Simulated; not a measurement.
# Simulated STM of Pb(511)

Wanted: filled- and empty-state images of Pb(511).

Method: plane-wave DFT, PBE-D3(BJ), built-in PAW, in the first sound run; inputs show where later runs differ.

Report form: the programs' logs are mostly left out.

## Step 1: The starting structure

The cell holds 10 atoms: 10 Pb. Cell: a = 3.500 Å, b = 9.261 Å, c = 25.574 Å, α = 90.0°, β = 90.0°, γ = 100.9°. Vacuum lies along c.

## Step 2: Relaxation

The structure is relaxed first, because levels and dipoles at a surface follow the positions of the outer atoms.

Input file input.yaml:

```yaml
crystal:
  lattice:
    - [3.50017857, 0.0, 0.0]
    - [-1.75008928, 9.09373067, 0.0]
    - [0.0, 0.0, 25.5736514975]
  atoms:
    - { symbol: Pb, position: [0.55555556, 0.11111111, 0.3323733414] }
    - { symbol: Pb, position: [0.74074074, 0.48148148, 0.36962371] }
    - { symbol: Pb, position: [0.92592593, 0.85185185, 0.4068740786] }
    - { symbol: Pb, position: [0.11111111, 0.22222222, 0.4441244471] }
    - { symbol: Pb, position: [0.2962963, 0.59259259, 0.4813748157] }
    - { symbol: Pb, position: [0.48148148, 0.96296296, 0.5186251843] }
    - { symbol: Pb, position: [0.66666667, 0.33333333, 0.5558755529] }
    - { symbol: Pb, position: [0.85185185, 0.7037037, 0.5931259214] }
    - { symbol: Pb, position: [0.03703704, 0.07407407, 0.63037629] }
    - { symbol: Pb, position: [0.22222222, 0.44444444, 0.6676266586] }
kpoints:
  mp_grid: { grid: [8, 3, 1] }
hamiltonian:
  xc: pbe
  dispersion: d3bj
scf:
  occupations: { method: fermi_dirac, width: 0.1 }
  convergence: { dr2_threshold: 1.0e-08 }
efield:
  axis: 3
  dipole_correction: true
  ramp_position: 0.97
  ramp_width: 0.06
relax:
  f_tol: 0.015
  max_steps: 90
  constraints: [{ sites: [0, 1, 2] }]
output:
  write_potential: true
  write_density: true
  volumetric_format: npy
```

Launch:

```
$ dft run input.yaml --threads 4 --pin off --max-ram 6144MiB --backend cpu --events-out ev --progress --plain --runs-dir out
```

It took 74 s on 4 threads of Intel Xeon Platinum 8488C (Sapphire Rapids), shared host; peak memory 1.9 GiB; 4.8 min of CPU time.

Relaxation path:

```tsv
step	energy less that of the first step (eV)	largest force component (eV/Å)
1	0.0000	0.2586
2	-0.0351	0.0838
3	-0.0436	0.0414
4	-0.0411	0.0849
5	-0.0451	0.0057
```

Relaxation step 4 was tried and not accepted.

The atoms that moved most (Å):

```tsv
atom	dx	dy	dz	length
Pb10	0.029	-0.182	-0.126	0.223
Pb8	0.031	-0.156	0.067	0.173
Pb7	0.007	-0.112	0.014	0.113
Pb4	0.010	-0.010	-0.089	0.090
Pb9	-0.002	-0.085	-0.024	0.088
Pb5	-0.004	-0.080	-0.021	0.083
Pb6	0.013	-0.059	0.034	0.069
```

Final coordinates:

```cif
data_structure
_symmetry_space_group_name_H-M 'P 1'
_symmetry_Int_Tables_number 1
_cell_length_a 3.5002
_cell_length_b 9.2606
_cell_length_c 25.5737
_cell_angle_alpha 90.000
_cell_angle_beta 90.000
_cell_angle_gamma 100.893
_cell_volume 814.00
loop_
_atom_site_label
_atom_site_type_symbol
_atom_site_fract_x
_atom_site_fract_y
_atom_site_fract_z
_atom_site_occupancy
Pb1 Pb 0.55556 0.11111 0.33237 1
Pb2 Pb 0.74074 0.48148 0.36962 1
Pb3 Pb 0.92593 0.85185 0.40687 1
Pb4 Pb 0.11349 0.22115 0.44066 1
Pb5 Pb 0.29074 0.58383 0.48054 1
Pb6 Pb 0.48206 0.95651 0.51994 1
Pb7 Pb 0.66257 0.32101 0.55643 1
Pb8 Pb 0.85204 0.68656 0.59575 1
Pb9 Pb 0.03176 0.06477 0.62942 1
Pb10 Pb 0.22051 0.42442 0.66271 1
```

This step gave:

```
energy at zero smearing   : -119065.7621 eV
work function, upper face : 3.725 eV
dipole along the normal   : -0.002857 e·Å
```

The relaxation took 5 steps and lowered the energy by 0.045 eV; the largest force on the free atoms ends at 0.0057 eV/Å.

The work function of the upper face is 3.72 eV.

## Step 3: Images and spectra

This step: plane-wave DFT, PBE-D3(BJ), built-in PAW; Tersoff-Hamann images.

In the Tersoff-Hamann model the current follows the density of the states between the Fermi level and the bias, at the tip's place. That density is a faint tail, so the mesh is dense, empty bands are added and converged tightly, and narrow windows give the spectrum.

Input file input.yaml:

```yaml
crystal:
  lattice:
    - [3.50017857, -1.0e-09, 0.0]
    - [-1.7500892825, 9.0937306705, 0.0]
    - [0.0, 0.0, 25.5736514975]
  atoms:
    - { symbol: Pb, position: [0.555555555, 0.11111111, 0.3323733414] }
    - { symbol: Pb, position: [0.74074074, 0.48148148, 0.36962371] }
    - { symbol: Pb, position: [0.925925925, 0.85185185, 0.4068740786] }
    - { symbol: Pb, position: [0.1134859137, 0.2211496371, 0.44066348] }
    - { symbol: Pb, position: [0.2907393282, 0.5838294538, 0.4805442055] }
    - { symbol: Pb, position: [0.4820623363, 0.9565060258, 0.5199437705] }
    - { symbol: Pb, position: [0.6625729865, 0.3210140941, 0.5564258687] }
    - { symbol: Pb, position: [0.8520392967, 0.6865558868, 0.5957527824] }
    - { symbol: Pb, position: [0.031756612, 0.0647703705, 0.6294200851] }
    - { symbol: Pb, position: [0.2205102843, 0.4244225984, 0.6627148164] }
kpoints:
  mp_grid: { grid: [18, 8, 1] }
hamiltonian:
  xc: pbe
  dispersion: d3bj
scf:
  occupations: { method: fermi_dirac, width: 0.05 }
  convergence: { dr2_threshold: 1.0e-09 }
  n_extra_bands: 22
efield:
  axis: 3
  dipole_correction: true
  ramp_position: 0.97
  ramp_width: 0.06
output:
  band_densities:
    - { e_range: [-0.05, 0] }
    - { e_range: [-0.4, 0] }
    - { e_range: [-1.2, 0] }
    - { e_range: [0, 0.05] }
    - { e_range: [0, 0.4] }
    - { e_range: [0, 1.2] }
    - { e_range: [-2.0, -1.8] }
    - { e_range: [-1.8, -1.6] }
    - { e_range: [-1.6, -1.4] }
    - { e_range: [-1.4, -1.2] }
    - { e_range: [-1.2, -1.0] }
    - { e_range: [-1.0, -0.8] }
    - { e_range: [-0.8, -0.6] }
    - { e_range: [-0.6, -0.4] }
    - { e_range: [-0.4, -0.2] }
    - { e_range: [-0.2, 0.0] }
    - { e_range: [0.0, 0.2] }
    - { e_range: [0.2, 0.4] }
    - { e_range: [0.4, 0.6] }
    - { e_range: [0.6, 0.8] }
    - { e_range: [0.8, 1.0] }
    - { e_range: [1.0, 1.2] }
    - { e_range: [1.2, 1.4] }
    - { e_range: [1.4, 1.6] }
    - { e_range: [1.6, 1.8] }
    - { e_range: [1.8, 2.0] }
  band_residual_tolerance: 0.0001
  dos: { projected: true, e_range: [-5, 4] }
  write_potential: true
  write_density: true
  volumetric_format: npy
```

Elapsed: 2.7 min, on 4 threads; peak memory 5.6 GiB; 10 min of CPU time.

This step gave:

```
energy at zero smearing   : -119065.7454 eV
work function, upper face : 3.714 eV
dipole along the normal   : -0.002222 e·Å
decay constant at -0.05 V : 1.091 Å⁻¹
decay constant at -0.4 V  : 1.060 Å⁻¹
decay constant at -1.2 V  : 1.097 Å⁻¹
decay constant at +0.05 V : 1.034 Å⁻¹
decay constant at +0.4 V  : 1.029 Å⁻¹
decay constant at +1.2 V  : 0.9724 Å⁻¹
```

Tip height over the top atom over a1 and a2. Constant current at the density 4.406e-05 e/Å^3, sample bias +0.4 V.

Ten even steps from '_' (2.68 Å) to '@' (3.93 Å):
```
==========------------------------------========
------------------::::::::::::------------------
::::::::::::::::............::::::::::::::::::::
..........______________________................
________________________________________________
________________________________________________
::::::::::::::::::::::::::::::::::::............
================================================
**************************************++++******
####%%%%%%%%%%%%%%%%%%%%########################
%%%%@@@@@@@@@@@@@@@@@@@@%%%%%%%%%%%%%%%%%%%%%%%%
@@@@@@@@@@@@@@@@@@@@@@@@@@@@@@@@@@@@@@@@@@@@@@@@
@@@@@@@@@@@@@@@@@@@@@@@@@@@@@@@@@@@@@@@@@@@@@@@@
@@@@@@@@@@@@@@@@@@@@@@@@@@@@@@@@@@@@@@@@@@@@@@@@
@@@@@@@@@@@@@@@@@@%%%%%%%%%%%%%%%%%%%%%%%%%%%%%%
%%%%%%%%%%%%%%%%%%%%##########################%%
##############**********************************
++**********++++++++++++++++++++++++++++++++++++
++++++++++++++++++++++==============++++++++++++
================================================
================================================
================----------------================
```
Columns: a1 from 0 to 0.958; rows upwards: a2 from 0 to 0.984.

Tip height over the top atom over a1 and a2. Constant current at the density 2.672e-06 e/Å^3, sample bias -0.05 V.

Ten even steps from '_' (2.99 Å) to '@' (3.93 Å):
```
----::::::::::::::::::::::::::::::::::::::::::--
::::::::::::::::::::::::::::::::::::::::::::::::
................................................
......________________________________________..
________________________________________________
________________________________________________
................................____________....
----------========------------::::::::::::::::--
++++++**************++++++++++++==========++++++
########%%%%%%%%############**************######
%%@@@@@@@@@@@@@@@@%%%%%%%%%%%%%%######%%%%%%%%%%
@@@@@@@@@@@@@@@@@@@@@@@@@@%%%%%%%%%%%%%%%%@@@@@@
@@@@@@@@@@@@@@@@@@@@@@@@@@%%%%%%%%%%%%@@@@@@@@@@
@@@@@@@@@@@@@@@@@@%%%%%%%%%%%%%%%%%%%%%%%%%%@@@@
%%%%%%%%%%%%%%##############################%%%%
****************++++++++++++++++++++++++********
==============--------------------------========
::::::::::::::::::::..............::::::::::::::
::::::::::::::::..........................::::::
::::::::::::::::::::::::::::::::::::::::::::::::
------::::::::::::::::::::::::::::::::::::::::::
--------::::::::::::::::::::::::::::::::::::----
```
Columns: a1 from 0 to 0.958; rows upwards: a2 from 0 to 0.984.

Tip height over the top atom over a1 and a2. Constant current at the density 2.527e-05 e/Å^3, sample bias -0.4 V.

Ten even steps from '0' (2.81 Å) to '9' (3.94 Å):
```
222222222222222222222222
222211111111111111122222
111111111111111111111111
000000000000000000000000
000000000000000000000000
000000000000000000000000
111111111111111111111111
333444444444443333333333
566666666666666555555555
777777787777777777777777
889999999998888888888888
999999999999999999999999
999999999999999999999999
999999999999999999999999
888998888888888888888888
777777777777777777777777
666666666665555555556666
444444444444444444444444
333333333333333333333333
333333332222222222233333
333222222222222222222223
222222222222222222222222
```
Columns: a1 from 0 to 0.958; rows upwards: a2 from 0 to 0.984.

Tip height over the top atom over a1 and a2. Constant current at the density 8.541e-05 e/Å^3, sample bias -1.2 V.

Values in Å, 12 rows by 16 columns, each cell a mean:
```
2.97 2.97 2.95 2.94 2.92 2.90 2.89 2.88 2.88 2.88 2.90 2.92 2.94 2.95 2.97 2.97
2.77 2.76 2.74 2.73 2.71 2.70 2.69 2.68 2.69 2.70 2.72 2.73 2.75 2.76 2.77 2.77
2.69 2.69 2.68 2.68 2.67 2.66 2.66 2.66 2.66 2.67 2.68 2.68 2.69 2.69 2.70 2.70
2.95 2.96 2.97 2.98 2.98 2.98 2.98 2.98 2.98 2.97 2.96 2.95 2.95 2.94 2.94 2.95
3.38 3.39 3.41 3.42 3.43 3.43 3.42 3.42 3.40 3.39 3.37 3.36 3.35 3.35 3.36 3.36
3.71 3.72 3.74 3.74 3.75 3.75 3.74 3.73 3.71 3.70 3.68 3.67 3.67 3.67 3.68 3.69
3.88 3.89 3.90 3.91 3.91 3.90 3.89 3.88 3.86 3.85 3.83 3.83 3.83 3.83 3.85 3.86
3.88 3.89 3.90 3.90 3.89 3.89 3.87 3.86 3.84 3.83 3.82 3.82 3.82 3.83 3.85 3.86
3.75 3.76 3.76 3.76 3.75 3.74 3.72 3.70 3.69 3.68 3.67 3.67 3.69 3.70 3.72 3.73
3.52 3.53 3.53 3.52 3.51 3.49 3.47 3.46 3.44 3.44 3.44 3.44 3.46 3.48 3.50 3.51
3.29 3.29 3.29 3.28 3.26 3.24 3.22 3.21 3.20 3.19 3.20 3.21 3.23 3.25 3.27 3.28
3.10 3.10 3.09 3.07 3.06 3.04 3.02 3.01 3.00 3.01 3.02 3.04 3.06 3.07 3.09 3.10
```
Columns: a1 from 0 to 0.958; rows upwards: a2 from 0 to 0.984.

Density over a1 and a2. Constant height 3.5 Å over the top atom, sample bias +1.2 V.

Ten even steps from '_' (0.36 × 1e-4 e/Å³) to '@' (3.80 × 1e-4 e/Å³):
```
........................__......................
________________________________________________
________________________________________________
________________________________________________
________________________________________________
________________________________________________
________________________________________________
................................................
::::::::------------------::::::::::::::::::::::
==========++++++++++============================
********############************++++++++++++****
%%%%%%%%%%@@@@@@%%%%%%%%%%######################
@@@@@@@@@@@@@@@@@@@@@@@@%%%%%%%%%%####%%%%%%%%%%
@@@@@@@@@@@@@@@@@@@@%%%%%%%%%%##########%%%%%%%%
%%%%%%%%%%%%%%%%%%##########**********##########
**********************++++++++++++++++++++******
====++++++======================================
------------------------------------------------
::::::::::::::::::::::::::::::::::::::::::::::::
::::::::::::::::......................::::::::::
................................................
................................................
```
Columns: a1 from 0 to 0.958; rows upwards: a2 from 0 to 0.984.

The local density of states 4 A over the top atom by energy, zero at the Fermi level; values in e/(Å³ eV):

```tsv
energy (eV)	mean over the cell	over Pb (atom 10)
-1.90	7.4e-6	1.9e-5
-1.70	5.1e-6	1.3e-5
-1.50	1.1e-5	3.0e-5
-1.30	1.1e-5	3.2e-5
-1.10	1.1e-5	2.3e-5
-0.90	3.2e-5	8.0e-5
-0.70	4.4e-5	1.1e-4
-0.50	1.3e-5	2.8e-5
-0.30	1.6e-5	3.8e-5
-0.10	2.8e-5	7.1e-5
-0.03	1.8e-5	4.5e-5
0.03	3.2e-5	8.7e-5
0.10	3.8e-5	1.0e-4
0.30	4.1e-5	8.3e-5
0.50	4.7e-5	8.9e-5
0.70	3.2e-5	6.8e-5
0.90	6.6e-5	1.4e-4
1.10	6.7e-5	1.7e-4
1.30	3.1e-4	6.9e-4
1.50	1.9e-4	4.2e-4
1.70	1.7e-4	3.8e-4
1.90	3.1e-4	6.8e-4
```

States from -0.05 to 0 eV. Table of planar mean of the window's density by height over the top atom:

```tsv
height over the top atom (Å)	planar mean of the window's density (e/Å³)
1.50	1.6e-4
1.75	1.0e-4
2.00	6.3e-5
2.25	3.8e-5
2.50	2.3e-5
2.75	1.3e-5
3.00	7.8e-6
3.25	4.6e-6
3.50	2.7e-6
3.75	1.6e-6
4.00	9.0e-7
4.25	5.2e-7
4.50	3.0e-7
4.75	1.7e-7
5.00	1.0e-7
5.25	5.7e-8
5.50	3.3e-8
5.75	1.9e-8
6.00	1.1e-8
6.25	6.3e-9
6.50	3.6e-9
6.75	2.1e-9
7.00	1.2e-9
```

Projected DOS per atom over height of the atomic layer and energy from the Fermi level. Layers: Pb Pb Pb Pb Pb Pb Pb Pb Pb Pb from below.

Values in states/eV, 22 rows by 10 columns, each cell a mean:
```
0.49 0.65 0.60 0.73 0.63 0.61 0.78 0.59 0.61 0.52
0.65 0.63 0.75 0.89 0.78 0.76 0.92 0.72 0.64 0.67
0.74 0.57 0.82 0.73 0.76 0.81 0.70 0.79 0.56 0.74
0.87 0.80 0.80 0.77 0.79 0.83 0.73 0.80 0.74 0.85
0.69 0.74 0.66 0.74 0.69 0.68 0.72 0.67 0.73 0.71
1.00 0.94 0.78 0.70 0.75 0.74 0.69 0.82 0.95 0.90
1.01 0.74 0.54 0.61 0.62 0.59 0.59 0.57 0.73 0.91
0.81 0.70 0.51 0.50 0.50 0.51 0.47 0.54 0.68 0.73
0.83 0.84 0.75 0.48 0.54 0.55 0.46 0.75 0.86 0.75
0.72 0.71 0.63 0.34 0.51 0.52 0.34 0.65 0.71 0.66
0.57 0.63 0.47 0.29 0.39 0.39 0.28 0.48 0.61 0.54
0.82 0.61 0.44 0.45 0.33 0.33 0.43 0.43 0.60 0.78
0.84 0.61 0.63 0.55 0.44 0.44 0.55 0.61 0.60 0.79
0.67 0.65 0.67 0.60 0.61 0.62 0.58 0.66 0.66 0.68
0.68 0.90 0.79 0.83 0.79 0.79 0.80 0.80 0.84 0.71
0.55 0.65 0.79 0.88 0.91 0.93 0.88 0.79 0.67 0.58
0.32 0.31 0.51 0.58 0.63 0.63 0.60 0.51 0.35 0.35
0.19 0.24 0.26 0.36 0.37 0.35 0.40 0.26 0.24 0.23
0.07 0.11 0.13 0.17 0.17 0.16 0.18 0.13 0.13 0.09
0.00 0.00 0.00 0.00 0.00 0.00 0.00 0.00 0.00 0.00
0.00 0.00 0.00 0.00 0.00 0.00 0.00 0.00 0.00 0.00
0.00 0.00 0.00 0.00 0.00 0.00 0.00 0.00 0.00 0.00
```
Columns: height of the atomic layer (Å) from 8.5 to 16.9 (not evenly spaced); rows upwards: energy from the Fermi level (eV) from -4.97 to 3.92.

Band density in the ca plane at fractional y = 0.065, with atoms of Pb within 0.2 Å of it.

Ten steps, logarithmic in the rise over the least value, from '0' (0.00 × 1e-3 Å⁻³) to '9' (2.55 × 1e-3 Å⁻³), each cell a mean:
```
23467888888777777776666788779878865321000000
23568899888877777778776778877788764321000000
24578987788876667788887777888887754311000000
24678878768876556789887767778877654211000000
24678867768876556789887777777877654211000000
24578877678876666788877777888887754321000000
23567888888777766677776788876788764321000000
23456788887777777666666788779878865321000000
23456788877778877665556788799978865321000000
```
Columns run along c (16.0 Å, from fractional 0.23 to 0.86 of the cell), rows up along a (3.5 Å). Atoms in or near the plane, at fractional coordinates: Pb at (0.63, 0.03).

Band density in the ca plane at fractional y = 0.065, with atoms of Pb within 0.2 Å of it.

Ten steps, logarithmic in the rise over the least value, from '0' (0.00 × 1e-2 Å⁻³) to '9' (1.91 × 1e-2 Å⁻³), each cell a mean:
```
23457788877767766666667788779878764321000000
23567888888776666678877778877788764321000000
24568877788876656788887777788887654211000000
24578867778876556789987666778877653211000000
24578867778876556789987666778877653211000000
24568877788876656788887777888887654211000000
23567888888776666677777778877788764321000000
23456788877667766666667788779878764321000000
23456778776667776556667788799978865321000000
```
Columns run along c (16.0 Å, from fractional 0.23 to 0.86 of the cell), rows up along a (3.5 Å). Atoms in or near the plane, at fractional coordinates: Pb at (0.63, 0.03).

Band density in the ca plane at fractional y = 0.065, with atoms of Pb within 0.2 Å of it.

Ten steps, logarithmic in the rise over the least value, from '0' (0.00 × 1e-2 Å⁻³) to '9' (4.89 × 1e-2 Å⁻³), each cell a mean:
```
23567888888777777766677889879888865321000000
24578888888877777777777788887788764321000000
34678987789887666778887777888887654321000000
34689979879987666788887777788877654211000000
34689979879987666788887777788877654211000000
34678987789887666778887777888887654321000000
24578888888877777777777788877788764321000000
23567888888777777766677889889889865321000000
23567788887777777766667889799989875321000000
```
Columns run along c (16.0 Å, from fractional 0.23 to 0.86 of the cell), rows up along a (3.5 Å). Atoms in or near the plane, at fractional coordinates: Pb at (0.63, 0.03).

By hand: a state at energy E under a flat barrier decays with κ = 0.512 √(barrier in eV) Å⁻¹. For the window at +0.05 V the mean barrier is 3.71 − (+0.03) = 3.69 eV, so κ = 0.98 Å⁻¹ for states at the zone centre; the fit gives 1.03 Å⁻¹. It is larger, as for states with momentum along the surface, which decay faster.

Over the biases and setpoints the corrugation runs from 0.94 to 1.3 Å.

[end of part 1 of 2]

[Logs are printed without paths, hosts, clocks, repeated set-up lines and the standing remarks that a program may print on its own settings, such as how far it seeks lower states.]

[Hosts, paths, dates, database ids (printed as entryN), source tags and the programs' standing remarks are cut or masked in the printed files.]
